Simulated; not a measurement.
# Quasiparticle gap of MoSTe/WSe2 (heterobilayer), part 2 of 2

Wanted: the gap of MoSTe/WSe2 (heterobilayer) with a many-body correction, and the time that it takes.

LDA, then G0W0 on it, plane waves, PAW. Known limits of the many-body steps: finite bands, screening cutoff and k mesh; no spin-orbit coupling in G0W0.

So far. Step 2 (The LDA band structure): Over mesh and path the gap is 0.543 eV, from k = (0.333, 0.333, 0.000) to k = (0.200, 0.200, 0.000). The least direct gap found is 0.677 eV, at k = (0.333, 0.333, 0.000). The program's warnings for this run: xc potential rough in thin density. Step 3 (One-shot GW): Over all 7 irreducible mesh points the G0W0 gap is 1.139 eV, from k = (0.333, 0.333, 0.000) to k = (0.167, 0.167, 0.000). The LDA gap of this run on the mesh is 0.587 eV.

In doubt: masses and optical values from hybrid runs of this build are listed as unsure (in some of the runs), which bears on the screening that GW takes from such a start.

### 4. Spin-orbit coupling

This run has two-component orbitals with spin-orbit coupling.

This step: DFT, LDA with spin-orbit coupling, plane waves, PAW; PAW set soft_1.

input.yaml

```yaml
crystal:
  lattice:
    - [3.2699375088, 0.0, 0.0]
    - [-1.6349687544, 2.8318489514, 0.0]
    - [0.0, 0.0, 43.9]
  atoms:
    - { symbol: Mo, position: [0.3333333333, 0.6666666667, 0.4252716979] }
    - { symbol: S, position: [0.6666666667, 0.3333333333, 0.4587684496] }
    - { symbol: Te, position: [0.6666666667, 0.3333333333, 0.3820193645] }
    - { symbol: W, position: [0.3333333333, 0.6666666667, 0.5802566344] }
    - { symbol: Se, position: [0.6666666667, 0.3333333333, 0.6179806355] }
    - { symbol: Se, position: [0.6666666667, 0.3333333333, 0.5424988879] }
  periodic: [true, true, false]
kpoints:
  mp_grid: { grid: [6, 6, 1] }
  band_path:
    path:
      - [0.0, 0.0, 0.0]
      - [0.5, 0.0, 0.0]
      - [0.3333333333, 0.3333333333, 0.0]
      - [0.2, 0.2, 0.0]
    npoints: 1
hamiltonian:
  xc: lda
  pseudopotentials: { kind: paw_fr, paw: { folder: soft_1 }, xc_functional: pbe }
scf:
  occupations: { method: fermi_dirac, width: 0.02 }
  n_extra_bands: 12
magnetization:
  noncollinear: true
  spin_orbit: true
output:
  eigenvalues: true
  write_density: true
  write_potential: true
  elf: true
  volumetric_format: npy
```

Started as:

```bash
$ dft run input.yaml --threads 4 --pin off --max-ram 17510MiB --backend cpu --events-out ev --progress --plain --runs-dir out
```

Numbers of over 12 decimals in the logs are rounded to 6 here.

Log:

```text
[...]
non-collinear run that drives no moment, with spin-orbit: no starting moment large enough to seed its density (crystal.atoms[].spin), no starting occupations that ask for one, no magnetisation constraint and no magnetic field, so the semilocal B_xc is pinned to zero
Crystal: 6 atoms, lattice volume = 406.513 Å³
Basis set: ecut = 420 eV, 8091 PW (Γ)
Bands: 94, of which v1, the nominal top of the filled ones, is band 82 counted from 1 (81 counted from 0)
Symmetry: 6 space group operations + 6 with time reversal
[...]
k-points: 7 of 36 (time reversal used)
Projection manifold: j_resolved (fully-relativistic pseudo-atomic orbitals)
[...]
SCF iter   1: F=—  HF=-33469.470867 eV  |F-HF|=—  |Δ(HF+E_count)|=         —  Δρ=2.90e-2  dr2=6.17e0  dr2_m=0.00e0 (ungated)  ethr=3.10e-3  |M|=0.00e0 ∫|m|=0.00e0 μB  |m|>n=0.0e0 m-floor=0.0e0 τ_xc=0.0e0  β_m=0.30  ⟨swp⟩=11.7  Hψ=4251  notcnv=0
[...]
spin=Noncollinear: Resta preconditioning applied to the charge; magnetization (m_x, m_y, m_z) channels mix plain (no charge-response kernel on spin).
SCF iter   2: F=—  HF=-33468.289144 eV  |F-HF|=—  |Δ(HF+E_count)|=    1.18e0  Δρ=1.46e-2  dr2=1.27e0  dr2_m=0.00e0 (ungated)  ethr=3.10e-3  |M|=0.00e0 ∫|m|=0.00e0 μB  |m|>n=0.0e0 m-floor=0.0e0 τ_xc=0.0e0  β_m=0.68  ⟨swp⟩=4.0  Hψ=1195  notcnv=0  defer=44
[...]
spin=Noncollinear: LDOS preconditioning applied to the charge; magnetization (m_x, m_y, m_z) channels mix plain (no charge-response kernel on spin).
SCF iter   3: F=—  HF=-33468.074910 eV  |F-HF|=—  |Δ(HF+E_count)|=   2.14e-1  Δρ=7.21e-3  dr2=9.56e-1  dr2_m=0.00e0 (ungated)  ethr=1.55e-3  |M|=0.00e0 ∫|m|=0.00e0 μB  |m|>n=0.0e0 m-floor=0.0e0 τ_xc=0.0e0  β_m=0.60  ⟨swp⟩=4.3  Hψ=1606  notcnv=0  defer=36
[...]
SCF iter  15: F=-33467.907347 eV  HF=-33467.907347 eV  |F-HF|=6.75e-9  |Δ(HF+E_count)|=   1.11e-8  Δρ=6.63e-7  dr2=8.52e-9  dr2_m=0.00e0 (ungated)  ethr=1.22e-10  |M|=0.00e0 ∫|m|=0.00e0 μB  |m|>n=0.0e0 m-floor=0.0e0 τ_xc=0.0e0  ⟨swp⟩=3.1  Hψ=1306  notcnv=0
SCF 1 converged in 15 iterations: F = -33467.907347 eV  dr2 = 8.52e-9
[...]
SCF converged after 15 iterations
Magnetization: |M| = 0.0000 μB,  M = (+0.0000, +0.0000, +0.0000) μB
Absolute magnetization: 0.0000 μB (∫|m|)
  site 0: m = (+0.0000, +0.0000, +0.0000) μB, |m| = 0.0000 μB  (R = 0.99 Å)
  site 1: m = (+0.0000, +0.0000, +0.0000) μB, |m| = 0.0000 μB  (R = 0.99 Å)
  site 2: m = (+0.0000, +0.0000, +0.0000) μB, |m| = 0.0000 μB  (R = 1.10 Å)
  site 3: m = (+0.0000, +0.0000, +0.0000) μB, |m| = 0.0000 μB  (R = 1.04 Å)
  site 4: m = (+0.0000, +0.0000, +0.0000) μB, |m| = 0.0000 μB  (R = 1.04 Å)
  site 5: m = (+0.0000, +0.0000, +0.0000) μB, |m| = 0.0000 μB  (R = 1.04 Å)
Free energy (F): -33467.907347 eV
[...]
Internal energy: -33467.907335 eV  (E = F + TS)
E sigma→0 (E₀):  -33467.907341 eV
Entropy (-TS):   -0.000012 eV (-0.002 meV/atom)
Fermi energy:    -4.316208 eV
[...]
--- Band table (eV; the first three rows and the last of 7) ---
  k-point 0: bands = [... 78 lower, -5.4481, -5.4481, -4.7528, -4.7528, -2.5878 (-2.5878°), -2.5878 (-2.5878°), -2.5364 (-2.5364°), -2.5364 (-2.5364°), ... 8 higher]
  k-point 1: bands = [... 78 lower, -5.5790, -5.4982, -5.1268, -5.1060, -3.3175, -3.3135, -2.8549, -2.8442, ... 8 higher]
  k-point 2: bands = [... 78 lower, -6.0368, -6.0169, -5.7443, -5.7400, -3.9303, -3.8802, -3.3000, -3.2921, ... 8 higher]
  k-point 6: bands = [... 78 lower, -5.7718, -5.5874, -4.9259, -4.4657, -4.0462, -4.0181, -3.1616, -3.1586, ... 8 higher]
  ° read free of the cell's end (the report's vacuum.weakly_bound_levels)
```

Run time: 47 s. Hardware: 4 threads of Arm Neoverse V2, shared host; peak memory 2.9 GiB.

Numbers from this step:

| Quantity | Value |
| --- | --- |
| gap | 0.2937 eV |
| valence top at | K |
| conduction bottom at | k = (0.200, 0.200, 0.000) |
| least direct gap | 0.4195 eV |
| cell height | 43.90 Å |
| thickness between outer atoms | 10.36 Å |
| ionisation potential (top face) | 5.133 eV |
| electron affinity (top face) | 4.840 eV |

Over mesh and listed points the gap is 0.294 eV, from k = (0.333, 0.333, 0.000) to k = (0.200, 0.200, 0.000). The least direct gap found is 0.419 eV, at k = (0.333, 0.333, 0.000). LDA+SOC against LDA: 0.294 − 0.543 = −0.249 eV, with the same mesh, set of files (read in its fully relativistic form for the spin-orbit run) and cutoff, and both edges at the same k points. The spin-orbit run sees mesh and listed points alone, so its gap is an upper bound: the coupling can move an edge off these points, the more so as this crystal has no centre of inversion, and the change over the zone, its sign included where it is small, is not known. The program's warnings for this run: xc potential rough in thin density.

### 5. Side by side

Each gap is the least one over the points named; times are wall times on shared hosts, not benchmarks. A G0W0 time includes the run's own self-consistent start. Runs with listed points see these and the mesh alone, so an edge that moves elsewhere is missed. Rows marked * are further runs, not shown as steps, whose inputs differ from the G0W0 step on the same start in the columns given; solver thresholds can differ too.

| level | mesh | files, cutoff | bands summed, screening | points | gap (eV) | valence top | conduction bottom | least direct gap (eV) | time |
| --- | --- | --- | --- | --- | --- | --- | --- | --- | --- |
| LDA | 6×6×1 | soft_1 PAW, 420 eV | - | mesh and path | 0.543 | (0.333, 0.333, 0.000) | (0.200, 0.200, 0.000) | 0.677 | 11 s |
| LDA+SOC | 6×6×1 | soft_1 PAW, 420 eV | - | mesh and listed points | 0.294 | (0.333, 0.333, 0.000) | (0.200, 0.200, 0.000) | 0.419 | 47 s |
| G0W0@LDA* | 6×6×1 | soft_1 PAW, 420 eV | 283, 41 eV | all 7 irreducible mesh points | 1.120 | (0.333, 0.333, 0.000) | (0.167, 0.167, 0.000) | 1.351 | 1.8 min |
| G0W0@LDA | 6×6×1 | soft_1 PAW, 420 eV | 640, 75 eV | all 7 irreducible mesh points | 1.139 | (0.333, 0.333, 0.000) | (0.167, 0.167, 0.000) | 1.339 | 11 min |

### 6. Results

| Item | Value |
| --- | --- |
| LDA gap over mesh and path | 0.543 eV, from k = (0.333, 0.333, 0.000) to k = (0.200, 0.200, 0.000) |
| G0W0@LDA gap over all 7 irreducible mesh points | 1.139 eV, from k = (0.333, 0.333, 0.000) to k = (0.167, 0.167, 0.000) |
| LDA+SOC gap over mesh and listed points | 0.294 eV |
| GW settings | 6×6×1 mesh, 599 empty bands, screening to 75 eV, PAW set soft_1 files |
| known limits | finite bands, screening cutoff and k mesh; no spin-orbit coupling in G0W0 |

In words: Over all 7 irreducible mesh points the G0W0 gap is 1.139 eV, from k = (0.333, 0.333, 0.000) to k = (0.167, 0.167, 0.000). The LDA gap of this run on the mesh is 0.587 eV. The two states that bound the G0W0 gap lie that far apart at the start, so the correction of the gap is 1.139 − 0.587 = +0.552 eV. The valence state moves by −4.546 − (−4.716) = +0.170 eV and the conduction state by −3.407 − (−4.129) = +0.722 eV, on the run's own scale; with 283 bands the edge states move by +0.483 and +1.016 eV, so the split between the edges depends on the bands and cutoff. Over mesh and path, LDA puts the conduction bottom at k = (0.200, 0.200, 0.000), where no G0W0 correction was computed. The G0W0 gap over the whole zone is therefore not known from this run; at its settings it can only be equal to or under the 1.139 eV found, and no correction is carried over from another point. For the start itself the gap is 0.543 eV over mesh and path and 0.587 eV on the mesh of the G0W0 run. From 283 bands and 41 eV to 640 bands and 75 eV the gap moves by 1.139 − 1.120 = +0.019 eV; bands and screening cutoff rise together, so their parts are not told apart. Two runs can't test a law of convergence, so the limit is not known. G0W0 on other starts in this series, not shown as steps and not all at these settings: 1.264 eV on HSE06 (6×6×1, soft_1 PAW, 319 bands, 45 eV). LDA+SOC against LDA: 0.294 − 0.543 = −0.249 eV, with the same mesh, set of files (read in its fully relativistic form for the spin-orbit run) and cutoff, and both edges at the same k points. The spin-orbit run sees mesh and listed points alone, so its gap is an upper bound: the coupling can move an edge off these points, the more so as this crystal has no centre of inversion, and the change over the zone, its sign included where it is small, is not known. What spin-orbit coupling does to the G0W0 levels was not computed, so no sum with the G0W0 gap is formed. For the G0W0 step: the program's warnings for this run: metallic iterate. For the further run with 283 bands on the 6×6×1 mesh, the program warns: metallic iterate. The G0W0 runs are scalar-relativistic. No pair of G0W0 runs that differ in the mesh alone is shown (6×6×1 is a supercell whose nearest images lie 20 Å apart), so the error from the mesh is not known here. G0W0 is shown with one set of atomic data (soft_1 PAW), so the error from the files is not known here.

[Paths, hosts, dates, memory and timing lines, banners, echoed tables and standing remarks are left out of the program output.]

[Logs are printed without paths, hosts, clocks, repeated set-up lines and the standing remarks that a program may print on its own settings, such as how far it seeks lower states.]

[Runs of the session that timed out or met a known fault of the program may be left out.]

[Cells called generated may have been cut or substituted from an entry of the Crystallography Open Database or the Materials Project.]

[Hosts, paths, dates, database ids (printed as entryN), source tags and the programs' standing remarks are cut or masked in the printed files.]
